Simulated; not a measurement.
# Metal on semiconductor: SiC/WS2/Mg, part 5 of 5

Aim: where the metal's Fermi level sits in the semiconductor's gap in SiC/WS2/Mg, and what the stack passes. The semiconductor is SiC zinc blende(111), undoped, with its far face capped by hydrogen, and the metal is Mg hcp(0001), with WS2 2H layers between them (two layers in the relaxed core). After relaxation the nearest pair at the metal is Mg–S at 2.67 Å, along the normal. The common net has a side of 3.097 Å, which strains the semiconductor by +0.0 %, the layer between by -2.3 % and the metal by -2.9 %, against typed lattice constants near PBE's. The first steps treat the bulk crystals alone.

PBE+D3(BJ) DFT, plane waves, PAW files (the session's first sound run).

So far. Step 6 (T(E) from the semiconductor into the metal, atomic …): The semiconductor's channels close between -1.30 and +0.05 eV. In the worse lead the potential repeats within 42 meV, which the program flags as too much for a lead, so a field runs through the lead, as a polar stacking gives, or the lead is short. Step 7 (The contact's transmission, atomic planes in the …): The semiconductor's channels close between -1.30 and +0.05 eV.

**9. The first cell with another functional, cutoff 500 eV**

This step: r2SCAN DFT, plane waves, PAW files; ballistic transmission by layer matching between semi-infinite leads.

System of this step: SiC/WS2/Mg. The cell holds 39 atoms: 10 C, 10 Si, 4 S, 2 W, 12 Mg and 1 H. Its edges and angles: a = 3.097 Å, b = 3.097 Å, c = 94.630 Å, α = 90.0°, β = 90.0°, γ = 120.0°. Regions: left electrode, 20 atoms (10 C and 10 Si); barrier, 6 atoms (4 S and 2 W); right electrode, 12 atoms (12 Mg). Vacuum lies along c.

r2SCAN opens the gap somewhat, so the first cell is run again with it to see how the barriers share the change.

input.yaml

```yaml
crystal:
  lattice:
    - [3.097, 0.0, 0.0]
    - [-1.5485, 2.6820806755, 0.0]
    - [0.0, 0.0, 94.6301455856]
  atoms:
    - { symbol: C, position: [0.66666667, 0.33333333, 0.1595686016] }
    - { symbol: Si, position: [0.0, 0.0, 0.1661482008] }
    - { symbol: C, position: [0.0, 0.0, 0.1860649813] }
    - { symbol: Si, position: [0.33333333, 0.66666667, 0.1926445805] }
    - { symbol: C, position: [0.33333333, 0.66666667, 0.212561361] }
    - { symbol: Si, position: [0.66666667, 0.33333333, 0.2191409602] }
    - { symbol: C, position: [0.66666667, 0.33333333, 0.2390577407] }
    - { symbol: Si, position: [0.0, 0.0, 0.2456373399] }
    - { symbol: C, position: [0.0, 0.0, 0.2655541203] }
    - { symbol: Si, position: [0.33333333, 0.66666667, 0.2721337195] }
    - { symbol: C, position: [0.33333333, 0.66666667, 0.2920505] }
    - { symbol: Si, position: [0.66666667, 0.33333333, 0.2986300992] }
    - { symbol: C, position: [0.66666667, 0.33333333, 0.3185468797] }
    - { symbol: Si, position: [0.0, 0.0, 0.3251264789] }
    - { symbol: C, position: [0.0, 0.0, 0.3450432594] }
    - { symbol: Si, position: [0.33333333, 0.66666667, 0.3516228586] }
    - { symbol: C, position: [0.33333333, 0.66666667, 0.3715396391] }
    - { symbol: Si, position: [0.66666667, 0.33333333, 0.3781192383] }
    - { symbol: C, position: [0.66666667, 0.33333333, 0.3983439219] }
    - { symbol: Si, position: [0.0, 0.0, 0.4042754402] }
    - { symbol: S, position: [0.0, 0.0, 0.42811087] }
    - { symbol: W, position: [0.66666667, 0.33333333, 0.4456316981] }
    - { symbol: S, position: [0.0, 0.0, 0.4626698606] }
    - { symbol: S, position: [0.66666667, 0.33333333, 0.4934527464] }
    - { symbol: W, position: [0.0, 0.0, 0.5103722195] }
    - { symbol: S, position: [0.66666667, 0.33333333, 0.5274046236] }
    - { symbol: Mg, position: [0.66666667, 0.33333333, 0.5555724033] }
    - { symbol: Mg, position: [0.33333333, 0.66666667, 0.5828669366] }
    - { symbol: Mg, position: [0.66666667, 0.33333333, 0.6098264061] }
    - { symbol: Mg, position: [0.33333333, 0.66666667, 0.6367407611] }
    - { symbol: Mg, position: [0.66666667, 0.33333333, 0.6636551161] }
    - { symbol: Mg, position: [0.33333333, 0.66666667, 0.6905694711] }
    - { symbol: Mg, position: [0.66666667, 0.33333333, 0.7174838261] }
    - { symbol: Mg, position: [0.33333333, 0.66666667, 0.7443981811] }
    - { symbol: Mg, position: [0.66666667, 0.33333333, 0.7713125361] }
    - { symbol: Mg, position: [0.33333333, 0.66666667, 0.7982268911] }
    - { symbol: Mg, position: [0.66666667, 0.33333333, 0.8251412462] }
    - { symbol: Mg, position: [0.33333333, 0.66666667, 0.8520556012] }
    - { symbol: H, position: [0.66666667, 0.33333333, 0.1479443988] }
kpoints:
  mp_grid: { grid: [12, 12, 1] }
scf:
  occupations: { method: fermi_dirac, width: 0.1 }
  max_iter: 150
hamiltonian:
  xc: r2scan
efield:
  axis: 3
  dipole_correction: true
output:
  transmission:
    kmesh: [18, 18]
    e_range: [-2.5, 2.5]
    de: 0.05
    leads: [[8, 10], [32, 34]]
  dos: { projected: true, e_range: [-6, 5], de: 0.05 }
  write_potential: true
  write_density: true
  volumetric_format: npy
```

Started as:

```bash
$ dft run input.yaml --threads 4 --pin off --max-ram 12288MiB --backend cpu --events-out ev --progress --plain --runs-dir out
```

Numbers of over 12 decimals in the logs are rounded to 6 here.

Log:

```text
[...]
Crystal: 39 atoms, lattice volume = 786.036 Å³
Basis set: ecut = 500 eV, 20109 PW (Γ), exchange–correlation on 96×96×2880 points (64 copies of the dense FFT grid, shifted against one another)
Bands: 166, of which v1, the nominal top of the filled ones, is band 127 counted from 1 (126 counted from 0)
Symmetry: 6 space group operations
[...]
k-points: 19 of 144 (time reversal used)
[...]
SCF iter   1: F=—  HF=-56466.719152 eV  |F-HF|=—  |Δ(HF+E_count)|=         —  Δρ=6.62e-3  dr2=3.58e1  dr2_τ=2.04e0  ethr=1.77e-3  p=-0.087 e·Å  D=-2.01e-2 V/Å  ΔV_dip=1.90 eV  dr2_dipole=1.79e1  V_vac-E_F(+/−)=3.76/1.86 eV  ⟨swp⟩=11.7  Hψ=18136  notcnv=0  defer=152
[...]
SCF iter  13: F=-56467.186703 eV  HF=-56467.186704 eV  |F-HF|=6.65e-8  |Δ(HF+E_count)|=   7.89e-9  Δρ=1.08e-6  dr2=7.40e-8  dr2_τ=3.70e-10  ethr=3.95e-11  p=-0.050 e·Å  D=-1.16e-2 V/Å  ΔV_dip=1.10 eV  dr2_dipole=4.41e-9  V_vac-E_F(+/−)=3.84/2.74 eV  ⟨swp⟩=20.5  Hψ=14433  notcnv=0
SCF 1 converged in 13 iterations: F = -56467.186703 eV  dr2 = 7.40e-8
[...]
transmission: 236 of 2331 steps passed
transmission: 468 of 2331 steps passed
[...]
transmission: 2331 of 2331 steps passed
[...]
SCF converged after 13 iterations
Free energy (F): -56467.186703 eV
[...]
Internal energy: -56466.925624 eV  (E = F + TS)
E sigma→0 (E₀):  -56467.056164 eV
Entropy (-TS):   -0.261080 eV (-6.694 meV/atom)
Fermi energy:    5.846258 eV
Dipole field:    D = -0.011528 V/Å  (p = -0.050076 e·Å, saw-weighted, corrected)
Work function:   Φ+ = 3.8371 eV   Φ− = 2.7463 eV
[...]
--- Band table (eV; the first three rows and the last of 19) ---
  k-point 0: bands = [... 123 lower, 4.2274, 4.2274, 4.3003, 4.7809, 5.6610, 6.6276, 6.6276, 6.6474, ... 35 higher]
  k-point 1: bands = [... 123 lower, 4.0014, 4.1510, 4.2515, 4.8505, 5.7656, 6.4147, 6.6391, 6.7058, ... 35 higher]
  k-point 2: bands = [... 123 lower, 3.8328, 3.9271, 4.4214, 5.0812, 5.9625, 6.0579, 6.5891, 6.6928, ... 35 higher]
  k-point 18: bands = [... 123 lower, 5.6451, 5.8064, 5.8233, 5.9500, 5.9729, 5.9886, 6.0979, 6.1303, ... 35 higher]
--- Transmission ---
  basis      : 85 plane waves across, 63 finite elements along
  points     : 37, standing for a mesh of 18 x 18
[...]
channels       : 0.000000e0 a spin
[...]
slowest decay  : 0.0469 /Å at (0.5000, 0.0000)
[...]
channels       : 7.067901e-1 a spin
[...]
slowest decay  : 0.0112 /Å at (0.2222, 0.0556)
  junction   : crystal 0 to crystal 1, 26.38 to 63.38 Å
    transmission   : 0.000000e0 a spin
[...]
```

Run time: 2.9 min. Hardware: 4 threads of Intel Xeon 6975P-C (Granite Rapids), shared host; peak memory 6.7 GiB.

Numbers from this step:

```yaml
free_energy: -56467.1867 eV
fermi_energy: 5.846 eV
channels_of_the_upper_lead: 0.7068
potential_step_in_the_lower_lead: 39.9 meV
potential_step_in_the_upper_lead: 5.2 meV
work_function_upper_face: 3.837 eV
work_function_lower_face: 2.746 eV
dipole_moment: -0.05008 e·Å
dipole_field: -0.01153 V/Å
```

One spin. The transmission, zone mean by energy, zero at the Fermi level:

```
energy (eV)  transmission, zone mean
      -2.50                   0.0154
      -2.35                  0.00323
      -2.25                  0.00378
      -2.10                   4.5e-4
      -1.95                   1.4e-4
      -1.80                   8.2e-6
      -1.70                        0
      -1.55                        0
      -1.40                        0
      -1.30                        0
      -1.15                        0
      -1.00                        0
      -0.90                        0
      -0.75                        0
      -0.60                        0
      -0.45                        0
      -0.35                        0
      -0.20                        0
      -0.05                        0
       0.00                        0
       0.05                   1.1e-6
       0.20                   7.6e-6
       0.35                   3.2e-5
       0.45                   5.2e-5
       0.60                   5.4e-4
       0.75                   8.4e-4
       0.90                   9.6e-4
       1.00                  0.00141
       1.15                  0.00248
       1.30                   0.0213
       1.40                   0.0333
       1.55                   0.0524
       1.70                   0.0909
       1.80                    0.150
       1.95                    0.107
       2.10                   0.0884
       2.25                    0.134
       2.30                    0.161
       2.35                    0.110
       2.50                    0.151
```

One spin. Open channels, zone mean against energy, zero at the Fermi level:

```
energy (eV)  lower lead  upper lead
     -2.400       0.620       0.920
     -2.200       0.435       0.938
     -2.000       0.287       0.944
     -1.800       0.157       0.907
     -1.600           0       0.963
     -1.400           0       0.963
     -1.200           0       0.948
     -1.000           0       0.873
     -0.800           0       0.880
     -0.600           0       0.713
     -0.400           0       0.725
     -0.200           0       0.744
      0.000           0       0.707
      0.200      0.0278       0.855
      0.400      0.0648       0.880
      0.600       0.120       0.954
      0.800       0.139        1.19
      1.000       0.213        1.25
      1.200       0.269        1.25
      1.400       0.306        1.32
      1.600       0.343        1.29
      1.800       0.472        1.27
      2.000       0.528        1.18
      2.200       0.602        1.19
      2.400       0.639        1.30
```

Projected DOS an atom over height of the atomic layer and energy from the Fermi level. Layers: H C Si C Si C Si C Si C Si C Si C Si C Si C Si C Si S W S S W S Mg Mg Mg Mg Mg Mg Mg Mg Mg Mg Mg Mg; projections on atoms miss part of the total, and the computed bands can run out at the top of the range; a column is the mean of 3 neighbouring layers, the last of those left over.

Ten even steps from '_' (0.00 states/eV) to '@' (0.97 states/eV), each cell a mean:
```
::::--::::::--....________
::::--::--::--::::________
::::--::--::==--::________
....::::::::----==________
............--**++________
__..........::##%%________
__________..::%%@@________
____________..**@@..__....
____________..##==........
____________..--..__......
____________..--..........
__________________........
__________________......::
______________..::::..::::
..::::--....__--++::::::::
::==--==::--__##**::::::::
--**==**==++..==++::::::::
--**==++==**::##%%::::::::
--**==++==**--##@@::::::::
--**==**++**==%%##::::::::
--++--++==++==@@##......::
------==--==++++++........
```
Columns: height of the atomic layer (Å) from 14.9 to 78.1 (not evenly spaced); rows upwards: energy from the Fermi level (eV) from -6 to 5.

The semiconductor's channels close between -1.65 and +0.05 eV. In the worse lead the potential repeats within 40 meV, which the program flags as too much for a lead, so a field runs through the lead, as a polar stacking gives, or the lead is short.

**10. The same cell, other settings**

This step: PBE DFT, plane waves, PAW files; ballistic transmission by layer matching between semi-infinite leads; changed: output.transmission.leads = null, output.transmission.kmesh = [14, 14].

This run repeats an earlier one, its twin (the mis run, 6 atomic planes between the electrodes), with two settings changed (output.transmission.kmesh, output.transmission.leads; files written aside). It is meant to test whether the mesh across the current is converged and whether the program finds a usable lead, or takes the one named. Where the input is shown as a difference, that is against the step before, not the twin.

Changes to input.yaml since step 9:

```diff
@@ -51,3 +51,3 @@
 hamiltonian:
-  xc: r2scan
+  xc: pbe
 efield:
@@ -56,7 +56,3 @@
 output:
-  transmission:
-    kmesh: [18, 18]
-    e_range: [-2.5, 2.5]
-    de: 0.05
-    leads: [[8, 10], [32, 34]]
+  transmission: { kmesh: [14, 14], e_range: [-2.5, 2.5], de: 0.05 }
   dos: { projected: true, e_range: [-6, 5], de: 0.05 }
```

Log:

```text
[...]
Crystal: 39 atoms, lattice volume = 786.036 Å³
Basis set: ecut = 420 eV, 15269 PW (Γ)
Bands: 166, of which v1, the nominal top of the filled ones, is band 127 counted from 1 (126 counted from 0)
Symmetry: 6 space group operations
[...]
k-points: 19 of 144 (time reversal used)
[...]
SCF iter   1: F=—  HF=-56353.995152 eV  |F-HF|=—  |Δ(HF+E_count)|=         —  Δρ=3.81e-3  dr2=2.47e1  ethr=1.77e-3  p=-0.087 e·Å  D=-2.01e-2 V/Å  ΔV_dip=1.90 eV  dr2_dipole=6.51e0  V_vac-E_F(+/−)=3.78/1.88 eV  ⟨swp⟩=11.8  Hψ=18859  notcnv=0  defer=136
[...]
SCF iter  14: F=-56353.832831 eV  HF=-56353.832831 eV  |F-HF|=6.41e-8  |Δ(HF+E_count)|=   6.85e-9  Δρ=9.24e-7  dr2=6.70e-8  ethr=3.95e-11  p=-0.038 e·Å  D=-8.84e-3 V/Å  ΔV_dip=0.84 eV  dr2_dipole=4.07e-9  V_vac-E_F(+/−)=3.74/2.91 eV  ⟨swp⟩=21.1  Hψ=12812  notcnv=0
SCF 1 converged in 14 iterations: F = -56353.832831 eV  dr2 = 6.70e-8
[...]
transmission: 471 of 4680 steps passed
transmission: 937 of 4680 steps passed
[...]
transmission: 4680 of 4680 steps passed
[...]
SCF converged after 14 iterations
Free energy (F): -56353.832831 eV
[...]
Internal energy: -56353.549489 eV  (E = F + TS)
E sigma→0 (E₀):  -56353.691160 eV
Entropy (-TS):   -0.283342 eV (-7.265 meV/atom)
Fermi energy:    5.777546 eV
Dipole field:    D = -0.008796 V/Å  (p = -0.038208 e·Å, saw-weighted, corrected)
Work function:   Φ+ = 3.7401 eV   Φ− = 2.9078 eV
[...]
--- Band table (eV; the first three rows and the last of 19) ---
  k-point 0: bands = [... 123 lower, 4.3691, 4.4958, 4.4958, 4.7461, 5.5796, 6.5020, 6.5739, 6.5739, ... 35 higher]
  k-point 1: bands = [... 123 lower, 4.2518, 4.3251, 4.4243, 4.8129, 5.6781, 6.3567, 6.5616, 6.5920, ... 35 higher]
  k-point 2: bands = [... 123 lower, 4.0330, 4.2123, 4.4228, 5.0506, 5.8949, 5.9654, 6.5451, 6.5665, ... 35 higher]
  k-point 18: bands = [... 123 lower, 5.6724, 5.7259, 5.7434, 5.9097, 5.9280, 5.9659, 5.9781, 6.0522, ... 35 higher]
--- Transmission ---
  basis      : 73 plane waves across, 137 finite elements along
  points     : 24, standing for a mesh of 14 x 14
[...]
channels       : 0.000000e0 a spin
[...]
slowest decay  : 0.0385 /Å at (0.5000, 0.0000)
[...]
channels       : 8.316327e-1 a spin
[...]
slowest decay  : 0.0100 /Å at (0.2143, 0.1429)
  junction   : crystal 0 to crystal 1, 26.38 to 63.38 Å
    transmission   : 0.000000e0 a spin
[...]
junction   : crystal 0 to crystal 0, 26.38 to 118.51 Å
    transmission   : 0.000000e0 a spin
[...]
junction   : crystal 1 to crystal 0, 68.47 to 118.51 Å
    transmission   : 0.000000e0 a spin
[...]
junction   : crystal 1 to crystal 1, 68.47 to 158.01 Å
    transmission   : 3.759866e-30 a spin
[...]
```

It took 2.6 min on 4 threads; peak memory 4.4 GiB.

This number moved little. The mean transmission between -2.50 and +2.50 eV is 0.0345 against 0.0342 in the twin: a change of +1 %, at 1.3 times the CPU time.

The two runs compared:

```csv
quantity,this run,sound run,difference
channels of the upper lead,0.83163,0.74383,0.0878
```

The two runs differ clearly in the channels of the upper lead: 0.832 against 0.744.

**11. Results**

* valence edge of the semiconductor lead against the Fermi level, 6 planes: -1.30 eV
* conduction edge of the semiconductor lead against the Fermi level, 6 planes: +0.05 eV
* valence edge of the semiconductor lead against the Fermi level, 12 planes: -1.30 eV
* conduction edge of the semiconductor lead against the Fermi level, 12 planes: +0.05 eV
* valence edge of the semiconductor lead against the Fermi level, 18 planes: -1.30 eV
* conduction edge of the semiconductor lead against the Fermi level, 18 planes: +0.05 eV
* valence edge of the semiconductor lead against the Fermi level, r2SCAN: -1.65 eV
* conduction edge of the semiconductor lead against the Fermi level, r2SCAN: +0.05 eV

What this shows: The metal's Fermi level lies in the gap of the semiconductor, 0.05 eV under the first conduction channel and 1.30 eV over the last valence one, as read in the lead, away from the contact; bands can bend on the way there. The edges are read from the typed mesh and energy grid, to 0.05 eV at best; the semiconductor's potential still steps by 42 meV a period, so they depend on where the lead is cut. Adding 12 atomic planes to the layer under the metal moves the conduction edge by +0.00 eV, about one grid step or less. r2SCAN moves the edges to -1.65 and +0.05 eV, 1.70 eV apart on the grid against 1.35 eV. The semiconductor is undoped and only a few nanometres thick, with its far face capped by hydrogen. A semilocal functional narrows gaps, and the two barriers add up to the gap, so their sum is too small. No spin-orbit coupling, phonons, disorder or image charges enter; the interfaces are ordered, one cell wide and lattice-matched by strain. Semilocal gaps are too small, which can bring a band edge of the barrier nearer to the Fermi level than it is.

[Logs are printed without paths, hosts, clocks, repeated set-up lines and the standing remarks that a program may print on its own settings, such as how far it seeks lower states.]

[Hosts, paths, dates, database ids (printed as entryN), source tags and the programs' standing remarks are cut or masked in the printed files.]
